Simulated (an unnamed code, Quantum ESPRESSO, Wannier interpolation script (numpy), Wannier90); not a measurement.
# Do two codes agree on the Hall response of 1T MoI2 monolayer?, part 2 of 2

Aim: run one cell of 1T MoI2 monolayer through two programs and see how far the Hall conductivities agree.

unnamed code, and Quantum ESPRESSO with Wannier90; PBE, plane waves, spinors with spin–orbit coupling; Wannier interpolation.

So far. Step 7 (Berry-phase sums): On the meshes from coarse to fine the spin Hall component z:xy at 100 K reads -0.039, -0.036 and -0.037 (hbar/e) e²/h. The value is small. Step 8 (SCF on spinors, Quantum ESPRESSO): The run ends ferromagnetic, in the typed pattern.

## Step 11: Wannier90

The subspace is chosen for smoothness across the zone with the frozen states kept; with no localisation steps the functions are the projections of the trial orbitals on that subspace.

The input, w.win:

```
num_wann = 28
num_bands = 94
exclude_bands = 1-8
dis_win_max = 17.13
dis_froz_max = 3.81
dis_num_iter = 40
dis_conv_tol = 1e-7
dis_mix_ratio = 0.8
num_iter = 0
conv_tol = 1e-6
conv_window = 4
num_print_cycles = 50
guiding_centres = true
spinors = true
spn_formatted = true
write_u_matrices = true
begin projections
f=0.000000,-0.000000,0.500000:s;d
f=0.333333,0.666667,0.598082:s;p
f=0.666667,0.333333,0.401918:s;p
end projections
begin unit_cell_cart
ang
 4.01107264 0.00000000 -0.00000000
 -2.00553632 3.47369080 0.00000000
 -0.00000000 0.00000000 16.38000000
end unit_cell_cart
begin atoms_frac
Mo 0.00000000 -0.00000000 0.50000000
I 0.33333333 0.66666667 0.59808180
I 0.66666667 0.33333333 0.40191820
end atoms_frac
mp_grid = 4 4 1
begin kpoints
 0.0000000000 0.0000000000 0.0000000000
 0.0000000000 0.2500000000 0.0000000000
 0.0000000000 0.5000000000 0.0000000000
 ... (the rest of the uniform mesh)
end kpoints
```

The run is started by

```console
$ OMP_NUM_THREADS=1 mpirun -n 4 wannier90.x w > wannier90.out
```

Wannier90's subspace iteration was stopped at its cap, which is common practice; the check of the interpolation is the first test of the model.

Numbers from this step:

```yaml
gauge_invariant_spread: 41.54 Å²
diagonal_spread: 0.03135 Å²
off_diagonal_spread: 11.98 Å²
total_spread: 53.55 Å²
```

Interpolated by postw90 (geninterp) along a path through the zone, the model misses the run's bands near the Fermi energy by 27 meV r.m.s. (110 meV at most).

## Step 12: Berry-phase sums

The same sums are made on Wannier90's model.

A script takes Wannier90's subspace and gauge as they are, with no iterations of its own, and reads the exact spin matrices. Pairs of states closer than 0.02 eV are damped in the spin and orbital sums (the key broadening serves the optics alone). Meshes are rounded to multiples of the Wannier mesh, and the results are averaged over the point group, which imposes its zeros and equalities. The cell holds 16.4 Å along the normal, vacuum included. Logs give S/cm of that cell; tables and results give the sheet's conductance, and components with a current or field along the normal have no meaning. The axis is that of the majority spin, which the programs print as a positive magnetization.

The input, berry.in:

```
seed = w
model = wannier90
reduce_mesh = true
fermi_energy = 1.42352
temperature = 100
threads = 4
electrons = 20
moments = -0.000 0.000 1.605  0.000 -0.000 0.007  0.000 -0.000 0.007
meshes = 48 48 1  100 100 1  152 152 1
outer_window = -13.74 17.13
frozen_window = -13.74 3.81
broadening = 0.1
plane = -0.5 -0.5 -0.0  1 0 0  0 1 0
plane_points = 61
node_window = 0.2
node_mesh = 14
```

The run is started by

```console
$ python berry.py berry.in
```

Elapsed: 5 s, on 4 threads; peak memory 0.15 GiB; 12 s of CPU time.

The model follows the run's bands within 1.5 eV of the Fermi energy to 27 meV r.m.s. and 110 meV at worst, inside the 50 and 400 meV that were set as limits.

On the meshes from coarse to fine the Hall conductance at 100 K reads -0.108, -0.108 and -0.109 e²/h. The value is small, and the last step changes it by about 0.001.

On the meshes from coarse to fine the spin Hall component z:xy at 100 K reads -0.060, -0.060 and -0.061 (hbar/e) e²/h. The value is small, and the last step changes it by about 8.5e-4.

## Step 13: The two chains compared

Potentials: norm-conserving in the unnamed code, norm-conserving in Quantum ESPRESSO (PseudoDojo in both, but not the same files for I). Cutoffs 870 and 925.2 eV, self-consistent meshes 6×6×1 and 6×6×1, smearing 0.05 and 0.05 eV.

```
                                              quantity  unnamed  Quantum ESPRESSO
                          Hall conductivity, xy (e²/h)    -0.08            -0.109
                        Nernst conductivity, xy (nA/K)    0.098             0.084
                spin Hall conductivity ((hbar/e) e²/h)   -0.037            -0.061
miss along the path near the Fermi energy, r.m.s. (eV)  0.02410            0.0271
```

The runs together. Table of anomalous Hall conductivity by shift of the Fermi energy, zero at the neutral filling:

```
shift of the Fermi energy (eV)  unnamed (e²/h)  Quantum ESPRESSO (e²/h)
                         -1.50         -0.814                   -0.743
                         -1.35         -0.248                   -0.328
                         -1.20           0.03                    0.023
                         -1.05          0.075                    0.044
                         -0.95          0.022                    0.008
                         -0.80           1.63                     1.67
                         -0.65          0.033                     0.03
                         -0.50          0.079                    0.089
                         -0.35         -0.027                    -0.01
                         -0.20          0.911                    0.886
                         -0.05         -0.005                   -0.037
                          0.00          -0.08                    -0.11
                          0.05         -0.107                   -0.126
                          0.20          -0.02                   -0.004
                          0.35         -0.031                   -0.015
                          0.50         -0.258                   -0.243
                          0.65          -1.30                    -1.02
                          0.80          0.882                    0.935
                          0.95         -0.174                   -0.351
                          1.05         -0.466                    -1.04
                          1.20          0.462                    0.359
                          1.35          0.879                    0.093
                          1.50          0.574                    0.611
```

## Step 14: Outcome

```json
{
 "Hall conductivity, xy, the unnamed code": "-0.08 e²/h",
 "Hall conductivity, xy, Quantum ESPRESSO": "-0.109 e²/h",
 "spin Hall conductivity, the unnamed code": "-0.037 (hbar/e) e²/h",
 "spin Hall conductivity, Quantum ESPRESSO": "-0.061 (hbar/e) e²/h"
}
```

The Hall conductivities, -0.08 and -0.109, differ by 27 % of the larger, more than the last mesh step of either sum. The cause can lie in the models or in the self-consistent states themselves; these runs don't tell which. The spin Hall conductivities, -0.037 and -0.061, differ by 39 % of the larger, more than the last mesh step of either sum. The cause can lie in the models or in the self-consistent states themselves; these runs don't tell which. A shift of the Fermi energy by ±0.1 eV moves the largest component of the unnamed-code model between -0.107 and 0.14 e²/h, so doping, disorder or another functional can change it much. Over the scan the two curves (xy) lie furthest apart at a shift of 0.85 eV (3.68 against 2.84), which is 23 % of the larger curve's peak; it is a single point of the scan and may be an artefact of the mesh. Both models are summed by one script on like meshes, so this tests the states and the Wannier functions, not the sum. The spin operators differ too: projected for the unnamed code, exact for Quantum ESPRESSO. The self-consistent runs give net moments of 1.99 and 1.99 μB a cell. In the results only the spin Hall component with the spin along the moments is given; where spin–orbit splittings are small, it also hangs on the damping of close pairs (0.02 eV here). Only the intrinsic part is computed; wherever there are carriers, scattering adds side-jump and skew parts of either sign. The typed magnetic state was kept; it was not shown to be the lowest, and a real sample may order otherwise. Without a Hubbard U, semilocal functionals describe the d shells of such compounds poorly.

[Logs and program files are shortened in this print: banners, set-up blocks, solver, clock and traceback lines can be left out without a mark of their own.]

[Logs are printed without paths, hosts, clocks, repeated set-up lines and the standing remarks that a program may print on its own settings, such as how far it seeks lower states.]

[Hosts, paths, dates, database ids (printed as entryN), source tags and the programs' standing remarks are cut or masked in the printed files.]

[Where a cell is said to come from a database of computed structures, the database is the Materials Project.]

[Lattice constants of own cells that a recipe calls measured were typed without a cited source.]

[This study's Quantum ESPRESSO runs used version 7.5.]
